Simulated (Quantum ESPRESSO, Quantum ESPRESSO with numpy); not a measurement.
# Carriers in AlN (4H polytype, cell built by hand), part 6 of 6

Wanted: the gap, valleys, effective masses and constant-relaxation-time transport of AlN (4H polytype, cell built by hand).

Quantum ESPRESSO 7.5; DFT PBEsol, scalar-relativistic, plane waves, GBRV ultrasoft pseudopotentials.

So far, gap on the ground-state mesh (eV): step 2 (a first look on a coarse mesh) 3.89; step 3 (relaxation) 4.01. The relaxed cell has a = 3.105, c = 10.056 Å (conventional setting).

**7. Effective masses**

The curvature is taken from levels at small steps around each extremum, in 13 directions and at two step lengths.

Input file bands.in:

```
&control
  verbosity = 'high'
   calculation = 'bands'
   prefix = 'x'
   outdir = './tmp'
   pseudo_dir = './pseudo'
/
&system
  nbnd = 30
   ibrav = 0
   nat = 8
   ntyp = 2
   ecutwfc = 45.0
   ecutrho = 270.0
   occupations = 'fixed'
/
&electrons
  diago_full_acc = .true.
  diago_thr_init = 1.0d-9
   conv_thr = 1.0d-12
   mixing_beta = 0.7
   electron_maxstep = 100
/
ATOMIC_SPECIES
 Al     26.9815  Al.upf
 N      14.0070  N.upf
CELL_PARAMETERS angstrom
     3.104720174    0.000000000    0.000000000
    -1.552360087    2.688766542    0.000000000
     0.000000000    0.000000000   10.056145985
ATOMIC_POSITIONS crystal
 Al     0.666666667   0.333333333  -0.000191186
 Al     0.000000000   0.000000000   0.248735448
 Al     0.333333333   0.666666667   0.499808814
 Al     0.000000000   0.000000000   0.748735448
 N      0.666666667   0.333333333   0.188235592
 N      0.000000000   0.000000000   0.438220146
 N      0.333333333   0.666666667   0.688235592
 N      0.000000000   0.000000000   0.938220146
K_POINTS crystal
 159
   0.000000000 -0.500000000  0.000000000 1
   0.019765263 -0.509882631  0.000000000 1
   0.000000000 -0.482882781  0.000000000 1
   0.000000000 -0.500000000  0.064019414 1
   0.013976151 -0.494884374  0.000000000 1
   0.013976151 -0.519091778  0.000000000 1
   0.013976151 -0.506988076  0.045268562 1
   0.013976151 -0.506988076 -0.045268562 1
      [... 151 more points cut here ...]
```

Run with:

```console
> OMP_NUM_THREADS=1 mpirun -n 4 pw.x -nk 4 -in bands.in > bands.out
```

The log of the run:

```text
[banner, memory and clock lines left out]
Program PWSCF v.7.5

     Atomic positions and unit cell read from directory:
     ./tmp/x.save/

     Message from routine setup:
     using ibrav=0 with symmetry is DISCOURAGED, use correct ibrav instead

     G-vector sticks info

     bravais-lattice index     =            0
     lattice parameter (alat)  =       5.8671  a.u.
     unit-cell volume          =     566.5050 (a.u.)^3
     number of atoms/cell      =            8
     number of atomic types    =            2
     number of electrons       =        32.00
     number of Kohn-Sham states=           30
     kinetic-energy cutoff     =      45.0000  Ry
     charge density cutoff     =     270.0000  Ry
     Exchange-correlation= SLA  PW   PSX  PSC
                           (   1   4  10   8   0   0   0)

     celldm(1)=   5.867071  celldm(2)=   0.000000  celldm(3)=   0.000000
     celldm(4)=   0.000000  celldm(5)=   0.000000  celldm(6)=   0.000000

     crystal axes: (cart. coord. in units of alat)
               a(1) = (   1.000000   0.000000   0.000000 )
               a(2) = (  -0.500000   0.866025   0.000000 )
               a(3) = (   0.000000   0.000000   3.238986 )

     reciprocal axes: (cart. coord. in units 2 pi/alat)
               b(1) = (  1.000000  0.577350 -0.000000 )
               b(2) = (  0.000000  1.154701  0.000000 )
               b(3) = (  0.000000 -0.000000  0.308739 )

     PseudoPot. # 1 for Al read from file:
     ./pseudo/Al.upf
     Pseudo is Ultrasoft + core correction, Zval =  3.0
     Using radial grid of  893 points,  3 beta functions with:
                l(1) =   0
                l(2) =   1
                l(3) =   2
     Q(r) pseudized with  8 coefficients,  rinner =    0.900   0.900   0.900
                                                       0.900   0.900

     PseudoPot. # 2 for N  read from file:
     ./pseudo/N.upf
     Pseudo is Ultrasoft + core correction, Zval =  5.0
     Using radial grid of  729 points,  4 beta functions with:
                l(1) =   0
                l(2) =   0
                l(3) =   1
                l(4) =   1
     Q(r) pseudized with  8 coefficients,  rinner =    0.900   0.900   0.900

     atomic species   valence    mass     pseudopotential
     Al                3.00    26.98150     Al( 1.00)
     N                 5.00    14.00700     N ( 1.00)

     12 Sym. Ops. (no inversion) found ( 6 have fractional translation)

   Cartesian axes

     site n.     atom                  positions (alat units)
         1        Al     tau(   1) = (   0.5000000   0.2886751  -0.0006192  )
         2        Al     tau(   2) = (   0.0000000   0.0000000   0.8056507  )
         3        Al     tau(   3) = (  -0.0000000   0.5773503   1.6188739  )
         4        Al     tau(   4) = (   0.0000000   0.0000000   2.4251438  )
         5        N      tau(   5) = (   0.5000000   0.2886751   0.6096925  )
         6        N      tau(   6) = (   0.0000000   0.0000000   1.4193890  )
         7        N      tau(   7) = (  -0.0000000   0.5773503   2.2291856  )
         8        N      tau(   8) = (   0.0000000   0.0000000   3.0388822  )

   Crystallographic axes

     site n.     atom                  positions (cryst. coord.)
         1        Al     tau(   1) = (  0.6666667  0.3333333 -0.0001912  )
         2        Al     tau(   2) = (  0.0000000  0.0000000  0.2487354  )
         3        Al     tau(   3) = (  0.3333333  0.6666667  0.4998088  )
         4        Al     tau(   4) = (  0.0000000  0.0000000  0.7487354  )
         5        N      tau(   5) = (  0.6666667  0.3333333  0.1882356  )
         6        N      tau(   6) = (  0.0000000  0.0000000  0.4382201  )
         7        N      tau(   7) = (  0.3333333  0.6666667  0.6882356  )
         8        N      tau(   8) = (  0.0000000  0.0000000  0.9382201  )

     number of k points=   159
                       cart. coord. in units 2pi/alat
        k(    1) = (   0.0000000  -0.5773503   0.0000000), wk =   0.0125786
        k(    2) = (   0.0197653  -0.5773503   0.0000000), wk =   0.0125786
        k(    3) = (   0.0000000  -0.5575850   0.0000000), wk =   0.0125786
        k(    4) = (   0.0000000  -0.5773503   0.0197653), wk =   0.0125786
        k(    5) = (   0.0139762  -0.5633741   0.0000000), wk =   0.0125786
        k(    6) = (   0.0139762  -0.5913264   0.0000000), wk =   0.0125786
        [...]

                       cryst. coord.
        k(    1) = (   0.0000000  -0.5000000   0.0000000), wk =   0.0125786
        k(    2) = (   0.0197653  -0.5098826   0.0000000), wk =   0.0125786
        k(    3) = (   0.0000000  -0.4828828   0.0000000), wk =   0.0125786
        k(    4) = (   0.0000000  -0.5000000   0.0640194), wk =   0.0125786
        k(    5) = (   0.0139762  -0.4948844   0.0000000), wk =   0.0125786
        k(    6) = (   0.0139762  -0.5190918   0.0000000), wk =   0.0125786
        [...]

     Dense  grid:    42459 G-vectors     FFT dimensions: (  32,  32, 100)

     Smooth grid:    23253 G-vectors     FFT dimensions: (  25,  25,  90)

     Dynamical RAM for                 wfc:       1.32 MB

     Dynamical RAM for     wfc (w. buffer):       1.32 MB

     Dynamical RAM for           str. fact:       1.30 MB

     Dynamical RAM for           local pot:       0.00 MB

     Dynamical RAM for          nlocal pot:       3.00 MB

     Dynamical RAM for                qrad:       1.26 MB

     Dynamical RAM for          rho,v,vnew:       4.29 MB

     Dynamical RAM for           G-vectors:       2.61 MB

     Dynamical RAM for          h,s,v(r/c):       0.16 MB

     Dynamical RAM for          <psi|beta>:       0.03 MB

     Dynamical RAM for                 psi:       2.64 MB

     Dynamical RAM for                hpsi:       2.64 MB

     Dynamical RAM for                spsi:       2.64 MB

     Dynamical RAM for      wfcinit/wfcrot:       2.66 MB

     Dynamical RAM for           addusdens:      10.85 MB

     The potential is recalculated from file :
     ./tmp/x.save/charge-density

     Starting wfcs are   32 randomized atomic wfcs

     Band Structure Calculation
     Davidson diagonalization with overlap

     Computing kpt #:     1  of    40 on this pool

     Computing kpt #:     2  of    40 on this pool

     Computing kpt #:     3  of    40 on this pool

     Computing kpt #:     4  of    40 on this pool

     Computing kpt #:     5  of    40 on this pool

     Computing kpt #:     6  of    40 on this pool

     Computing kpt #:     7  of    40 on this pool

     Computing kpt #:     8  of    40 on this pool

     Computing kpt #:     9  of    40 on this pool

     Computing kpt #:    10  of    40 on this pool

     Computing kpt #:    11  of    40 on this pool

     Computing kpt #:    12  of    40 on this pool

     Computing kpt #:    13  of    40 on this pool

     Computing kpt #:    14  of    40 on this pool

     Computing kpt #:    15  of    40 on this pool

     Computing kpt #:    16  of    40 on this pool

[...]
Computing kpt #:    33  of    40 on this pool

     Computing kpt #:    34  of    40 on this pool

     Computing kpt #:    35  of    40 on this pool

     Computing kpt #:    36  of    40 on this pool

     Computing kpt #:    37  of    40 on this pool

     Computing kpt #:    38  of    40 on this pool

     Computing kpt #:    39  of    40 on this pool

     Computing kpt #:    40  of    40 on this pool

     ethr =  1.00E-09,  avg # of iterations = 30.4

     End of band structure calculation

          k = 0.0000-0.5774 0.0000 (  2900 PWs)   bands (ev):

    -6.1456  -5.8387  -5.8030  -5.4672   0.9702   1.3465   2.0062   2.4311
     3.8678   4.4204   4.9098   5.5134   5.5349   5.5813   6.0928   6.2828
    10.7670  11.4062  13.6973  13.9761  14.7475  15.9655  16.0048  16.6645
    17.7186  18.2075  18.9942  19.0474  19.6175  19.9859

          k = 0.0198-0.5774 0.0000 (  2902 PWs)   bands (ev):

    -6.1432  -5.8371  -5.8015  -5.4667   0.9748   1.3508   2.0097   2.4335
     3.8711   4.4174   4.8912   5.4550   5.5066   5.6403   6.0902   6.2667
    10.7825  11.4263  13.7162  13.9834  14.7491  15.9660  16.0094  16.6606
    17.7191  18.2011  18.9390  19.0509  19.6195  19.9989

          k = 0.0000-0.5576 0.0000 (  2898 PWs)   bands (ev):

    -6.1594  -5.8433  -5.8082  -5.4648   0.9817   1.3572   2.0164   2.4411
     3.8240   4.4582   4.9126   5.5158   5.5373   5.5784   6.0927   6.2845
    10.7789  11.4143  13.6945  13.9855  14.7493  15.9409  16.0397  16.6688
    17.7237  18.2004  18.9697  19.0665  19.6177  19.9860

          k = 0.0000-0.5774 0.0198 (  2896 PWs)   bands (ev):

    -6.1440  -5.8588  -5.7827  -5.4691   0.9756   1.3485   1.9975   2.4182
     3.8857   4.4355   4.9127   5.4563   5.5699   5.5934   6.0797   6.2785
    10.7815  11.4102  13.6827  13.9492  14.7544  16.0036  16.0190  16.6453
    17.7302  18.1932  18.9989  19.0242  19.6431  19.7752

     [... levels at further points cut ...]
          k = 0.0086-0.0086-0.0086 (  2884 PWs)   bands (ev):

    -8.1921  -7.3630  -7.2667  -6.0605   0.8726   3.4233   3.6673   6.1993
     6.2042   6.4441   6.4479   6.5143   6.5179   6.7780   6.7859   6.8731
    10.9424  13.0442  13.3406  13.7214  16.8818  16.9816  17.5892  17.7596
    17.7719  18.3491  18.3509  18.7983  18.8090  19.4248

     XML data file, pseudopotentials, collected wavefunctions
```

It took 31 s on 4 MPI ranks of Arm Neoverse V2, shared host; peak memory 0.08 GiB.

Numbers from this step:

| Quantity | Value |
| --- | --- |
| gap | 3.889 eV |
| least direct gap at the extrema | 4.052 eV |

Principal masses from central differences at 0.008 and 0.03 1/Å; none where several bands meet, where no mass tensor could be fitted or where the gap at the point is too small for a parabola; 0.04 and 0.08 1/Å away from Γ, extrapolated to zero step, since the plane-wave count jumps with k. Band extrema:

```csv
band,point,k1,k2,k3,valleys in the zone,degeneracy,E - E_VBM (eV),direct gap there (eV),m1 (m_e),m2 (m_e),m3 (m_e),DOS mass of one valley (m_e),conductivity mass (m_e),non-parabolicity (1/eV)
conduction,M,0,0.5,0,3,1,3.889,4.484,0.391,0.417,0.511,0.437,0.434,-
conduction,Γ,0,0,0,1,1,4.052,4.052,0.285,0.291,0.291,0.289,0.289,-
valence,Γ,0,0,0,1,1,0,4.052,0.241,4.75,4.75,1.76,0.656,-
```

Cartesian directions of the cell; blank where a level close by bends the branch within the step. Directional masses, by row:

```csv
band,point,branch from the edge,offset from the edge (eV),m along 100 (m_e),m along 010 (m_e),m along 001 (m_e),m along 110 (m_e),m along 101 (m_e),m along 011 (m_e),m along 111 (m_e)
conduction,M,1,0,0.391,0.511,0.417,0.443,0.404,0.459,0.434
conduction,Γ,1,0,0.291,0.291,0.285,0.291,0.288,0.288,0.289
valence,Γ,1,0,4.26,4.26,0.239,4.26,0.454,0.454,0.678
valence,Γ,2,0.0918,-,-,3.85,-,-,-,-
valence,Γ,3,0.0918,0.292,0.292,3.85,0.292,0.54,0.54,0.42
```

Band alignment, in eV, zero at the valence-band maximum:

```csv
,energy (eV)
conduction M,3.89
conduction Γ,4.05
valence Γ,0.00
valence Γ,-0.09
valence Γ,-0.09
```

The refined gap is 3.889 eV, 124 meV under the value on the ground-state mesh, which misses an extremum.

**8. Transport from the interpolated bands**

Boltzmann transport with one relaxation time: doping only moves the chemical potential, and τ drops out of the Seebeck and Hall coefficients.

This step: DFT PBEsol, scalar-relativistic, plane waves, GBRV ultrasoft pseudopotentials (Quantum ESPRESSO with numpy post-processing).

Numbers from this step:

```yaml
hole_density_of_states_mass_at_300_k: 2.14 m_e, all valleys
electron_density_of_states_mass_at_300_k: 0.88 m_e, all valleys; rough where light
gap_used: 3.889 eV
```

Rigid bands, constant relaxation time; rows that the mesh does not resolve are left out; y agrees with x. Transport, by row, the first 40 of 48 rows:

```csv
T (K),"doping (cm^-3, + holes)",mu - E_VBM (eV),S x (uV/K),S z (uV/K),sigma/tau x (1/(Ω m s)),sigma/tau z (1/(Ω m s)),kappa_e/tau x (W/(m K s)),kappa_e/tau z (W/(m K s)),S² sigma/tau x (W/(m K² s)),S² sigma/tau z (W/(m K² s)),"R_H, B along z (cm³/C)",Lorenz number (1e-8 V²/K²),conductivity mass (m_e),minority/majority carriers,mean S with tau ~ 1/DOS (uV/K)
300,-1.00e21,4.234,-34.2,-34.7,5.70e19,5.31e19,4.09e14,3.78e14,6.65e10,6.40e10,-0.00628,2.39,0.506,5.80e-73,-19.5
300,-3.00e20,4.056,-67.7,-65.7,1.77e19,1.63e19,1.24e14,1.16e14,8.14e10,7.04e10,-0.0206,2.34,0.49,1.90e-69,-36.7
300,-1.00e20,3.967,-118.7,-110.7,6.06e18,5.96e18,3.93e13,3.84e13,8.53e10,7.29e10,-0.0613,2.16,0.468,1.80e-67,-77
300,-3.00e19,3.91,-199.2,-190,1.85e18,1.92e18,1.12e13,1.11e13,7.35e10,6.93e10,-0.204,1.99,0.451,5.30e-66,-149.7
300,-1.00e19,3.874,-285.8,-276.5,6.22e17,6.58e17,3.66e12,3.65e12,5.08e10,5.03e10,-0.61,1.92,0.444,6.50e-65,-232.5
300,-3.00e18,3.84,-386.5,-377.2,1.87e17,2.00e17,1.09e12,1.09e12,2.80e10,2.84e10,-2.03,1.89,0.442,8.10e-64,-331.6
300,-1.00e18,3.811,-480.2,-470.9,6.25e16,6.67e16,3.61e11,3.62e11,1.44e10,1.48e10,-6.09,1.88,0.441,7.50e-63,-424.9
300,-1.00e17,3.751,-678.3,-669,6.26e15,6.68e15,3.60e10,3.61e10,2.88e9,2.99e9,-60.9,1.88,0.441,7.60e-61,-622.7
300,1.00e17,0.1724,863.6,766.6,7.01e14,4.57e15,6.40e9,2.24e10,5.23e8,2.68e9,72.5,1.96,1.42,7.60e-61,707.1
300,1.00e18,0.1128,665.4,568.4,7.01e15,4.56e16,6.40e10,2.24e11,3.10e9,1.47e10,7.26,1.97,1.42,7.60e-63,508.8
300,3.00e18,0.0842,571.1,474.1,2.10e16,1.36e17,1.92e11,6.70e11,6.87e9,3.06e10,2.42,1.97,1.42,8.40e-64,414.4
300,1.00e19,0.0525,468.8,371.6,7.03e16,4.48e17,6.41e11,2.23e12,1.55e10,6.19e10,0.728,1.98,1.44,7.40e-65,311.7
300,3.00e19,0.0225,378.1,280.5,2.12e17,1.30e18,1.92e12,6.61e12,3.03e10,1.02e11,0.244,2.03,1.47,7.70e-66,219.8
300,1.00e20,-0.0139,286.8,189,7.22e17,3.85e18,6.38e12,2.12e13,5.94e10,1.37e11,0.0751,2.14,1.6,5.70e-67,124.9
300,3.00e20,-0.0539,217.7,124.8,2.27e18,8.98e18,1.83e13,5.61e13,1.08e11,1.40e11,0.0267,2.29,1.88,4.00e-68,53.4
300,1.00e21,-0.1104,146.5,84.1,8.48e18,1.98e19,5.64e13,1.29e14,1.82e11,1.40e11,0.00903,2.19,2.3,1.40e-69,34.1
600,-1.00e21,4.227,-67.4,-64.8,5.66e19,5.22e19,7.88e14,6.83e14,2.57e11,2.20e11,-0.00628,2.28,0.511,1.10e-36,-36.5
600,-3.00e20,4.04,-124.7,-122.7,1.76e19,1.63e19,2.29e14,2.14e14,2.74e11,2.45e11,-0.0207,2.18,0.492,1.40e-34,-78.9
600,-1.00e20,3.938,-197.1,-191,5.97e18,5.69e18,7.38e13,7.11e13,2.32e11,2.08e11,-0.0617,2.07,0.48,3.00e-33,-142.1
600,-3.00e19,3.858,-291.1,-283.1,1.81e18,1.76e18,2.17e13,2.11e13,1.53e11,1.41e11,-0.205,2,0.472,4.70e-32,-232
600,-1.00e19,3.796,-382.7,-374.2,6.04e17,5.94e17,7.18e12,6.99e12,8.85e10,8.32e10,-0.615,1.97,0.469,4.70e-31,-322.2
600,-3.00e18,3.732,-485.3,-476.7,1.81e17,1.79e17,2.15e12,2.09e12,4.27e10,4.07e10,-2.05,1.97,0.468,5.40e-30,-424.3
600,-1.00e18,3.675,-579.7,-571,6.05e16,5.97e16,7.16e11,6.97e11,2.03e10,1.95e10,-6.15,1.96,0.468,4.90e-29,-518.5
600,-1.00e17,3.555,-778,-769.2,6.05e15,5.98e15,7.15e10,6.97e10,3.66e9,3.54e9,-61.5,1.96,0.468,4.90e-27,-716.7
600,1.00e17,0.4235,1001,899.5,8.43e14,2.35e15,1.13e10,2.36e10,8.44e8,1.90e9,83.6,1.91,2.1,4.90e-27,829.9
600,1.00e18,0.3044,802.6,701.1,8.43e15,2.35e16,1.13e11,2.36e11,5.43e9,1.15e10,8.36,1.91,2.1,4.90e-29,631.5
600,3.00e18,0.2476,708,606.6,2.53e16,7.03e16,3.39e11,7.08e11,1.27e10,2.59e10,2.79,1.91,2.1,5.50e-30,537
600,1.00e19,0.1851,604.4,503.3,8.44e16,2.34e17,1.13e12,2.35e12,3.08e10,5.92e10,0.836,1.91,2.1,4.90e-31,433.7
600,3.00e19,0.1277,510.2,409.8,2.54e17,6.93e17,3.39e12,7.01e12,6.60e10,1.16e11,0.279,1.91,2.11,5.40e-32,340.3
600,1.00e20,0.0633,408,310.2,8.51e17,2.23e18,1.12e13,2.28e13,1.42e11,2.14e11,0.0839,1.92,2.15,4.60e-33,241
600,3.00e20,9.00e-4,316.9,226,2.60e18,6.10e18,3.34e13,6.43e13,2.61e11,3.12e11,0.0281,1.94,2.25,4.60e-34,158.9
600,1.00e21,-0.0783,220.9,147.7,9.03e18,1.65e19,1.12e14,1.82e14,4.41e11,3.60e11,0.00844,1.96,2.45,3.00e-35,95.3
900,-1.00e21,4.212,-99.9,-89.7,5.59e19,5.03e19,1.16e15,8.90e14,5.59e11,4.05e11,-0.00629,2.2,0.521,2.20e-24,-52
900,-3.00e20,4.014,-169.8,-164.8,1.74e19,1.60e19,3.32e14,2.85e14,5.01e11,4.35e11,-0.0208,2.08,0.499,9.60e-23,-114.6
900,-1.00e20,3.892,-251,-244.8,5.87e18,5.50e18,1.08e14,9.66e13,3.70e11,3.30e11,-0.0621,2.02,0.49,1.40e-21,-189.8
900,-3.00e19,3.785,-349.2,-342.2,1.77e18,1.68e18,3.22e13,2.91e13,2.16e11,1.96e11,-0.207,1.99,0.486,1.80e-20,-285.5
900,-1.00e19,3.696,-442.2,-434.9,5.91e17,5.62e17,1.07e13,9.70e12,1.16e11,1.06e11,-0.62,1.98,0.485,1.70e-19,-377.7
900,-3.00e18,3.601,-545.4,-538,1.78e17,1.69e17,3.20e12,2.91e12,5.28e10,4.89e10,-2.06,1.97,0.484,1.90e-18,-480.6
900,-1.00e18,3.516,-639.9,-632.5,5.92e16,5.64e16,1.07e12,9.70e11,2.42e10,2.25e10,-6.19,1.97,0.484,1.80e-17,-575
900,-1.00e17,3.337,-838.2,-830.8,5.92e15,5.64e15,1.07e11,9.70e10,4.16e9,3.89e9,-61.9,1.97,0.484,1.80e-15,-773.3
```

Mean of the diagonal. The Seebeck coefficient by p-type doping:

```csv
p-type doping (cm^-3),300 K (μV/K),600 K (μV/K),900 K (μV/K)
1.0e17,831,967,1031
1.0e18,633,769,832
3.0e18,539,674,738
1.0e19,436,571,634
3.0e19,346,477,540
1.0e20,254,375,437
3.0e20,187,287,344
1.0e21,126,196,247
```

Density of states against energy, zero at the valence-band maximum; read off at these points:

```csv
energy (eV),density of states (states/eV/cell)
-1.500,6.89
-1.250,5.05
-1.000,9.01
-0.900,9.75
-0.750,7.81
-0.500,4.99
-0.250,3.14
0.000,0.0935
0.250,0
0.500,0
0.750,0
1.000,0
1.250,0
1.500,0
1.750,0
2.000,0
2.250,0
2.500,0
2.750,0
3.000,0
3.250,0
3.500,0
3.750,0
4.000,0.180
4.250,0.419
4.500,0.771
4.750,1.35
5.000,1.55
5.250,1.89
```

Settings: bands on 18×18×6 points, 986 star functions (5 a point), sums on 120×120×33; no shift of the gap.

The thermal density-of-states mass of electrons, 0.88 mₑ, agrees with 0.91 mₑ from the curvature and the valley count.

**9. Summary of results**

```
gap                                                      : 3.889 eV, indirect
valence-band maximum                                     : Γ
conduction-band minimum                                  : M
electron masses (mₑ)                                     : 0.391, 0.417, 0.511
electron valleys                                         : 3
hole masses (mₑ)                                         : 0.241, 4.75, 4.75
Seebeck coefficient at 300 K, n-type 1e19 cm⁻³ (x, y, z) : -286, -286, -276 µV/K
Seebeck coefficient at 300 K, p-type 1e19 cm⁻³ (x, y, z) : 469, 469, 372 µV/K
```

In words: AlN (4H polytype, cell built by hand) has an indirect gap of 3.89 eV at this level, from Γ to M, with conductivity masses of 0.43 mₑ (from the curvature) for electrons and 0.66 mₑ for holes. A second conduction valley lies only 0.164 eV higher and fills at high doping or temperature. At 1e20 cm⁻³ and 300 K the power factor over τ is about equal for electrons and holes. Between 1e17 and 1e18 cm⁻³ the Seebeck coefficient of holes falls by 198 µV/K, the (k/e) ln 10 = 198 µV/K a decade of a non-degenerate gas. Semilocal functionals usually give gaps that are too small, and light masses that are too light along with them. The cell was built by hand with ideal stacking and relaxed free-standing, without a substrate.

[Launcher and loader lines and one remark on files are left out of these logs.]

[Logs are printed without paths, hosts, clocks, repeated set-up lines and the standing remarks that a program may print on its own settings, such as how far it seeks lower states.]

[Hosts, paths, dates, database ids (printed as entryN), source tags and the programs' standing remarks are cut or masked in the printed files.]
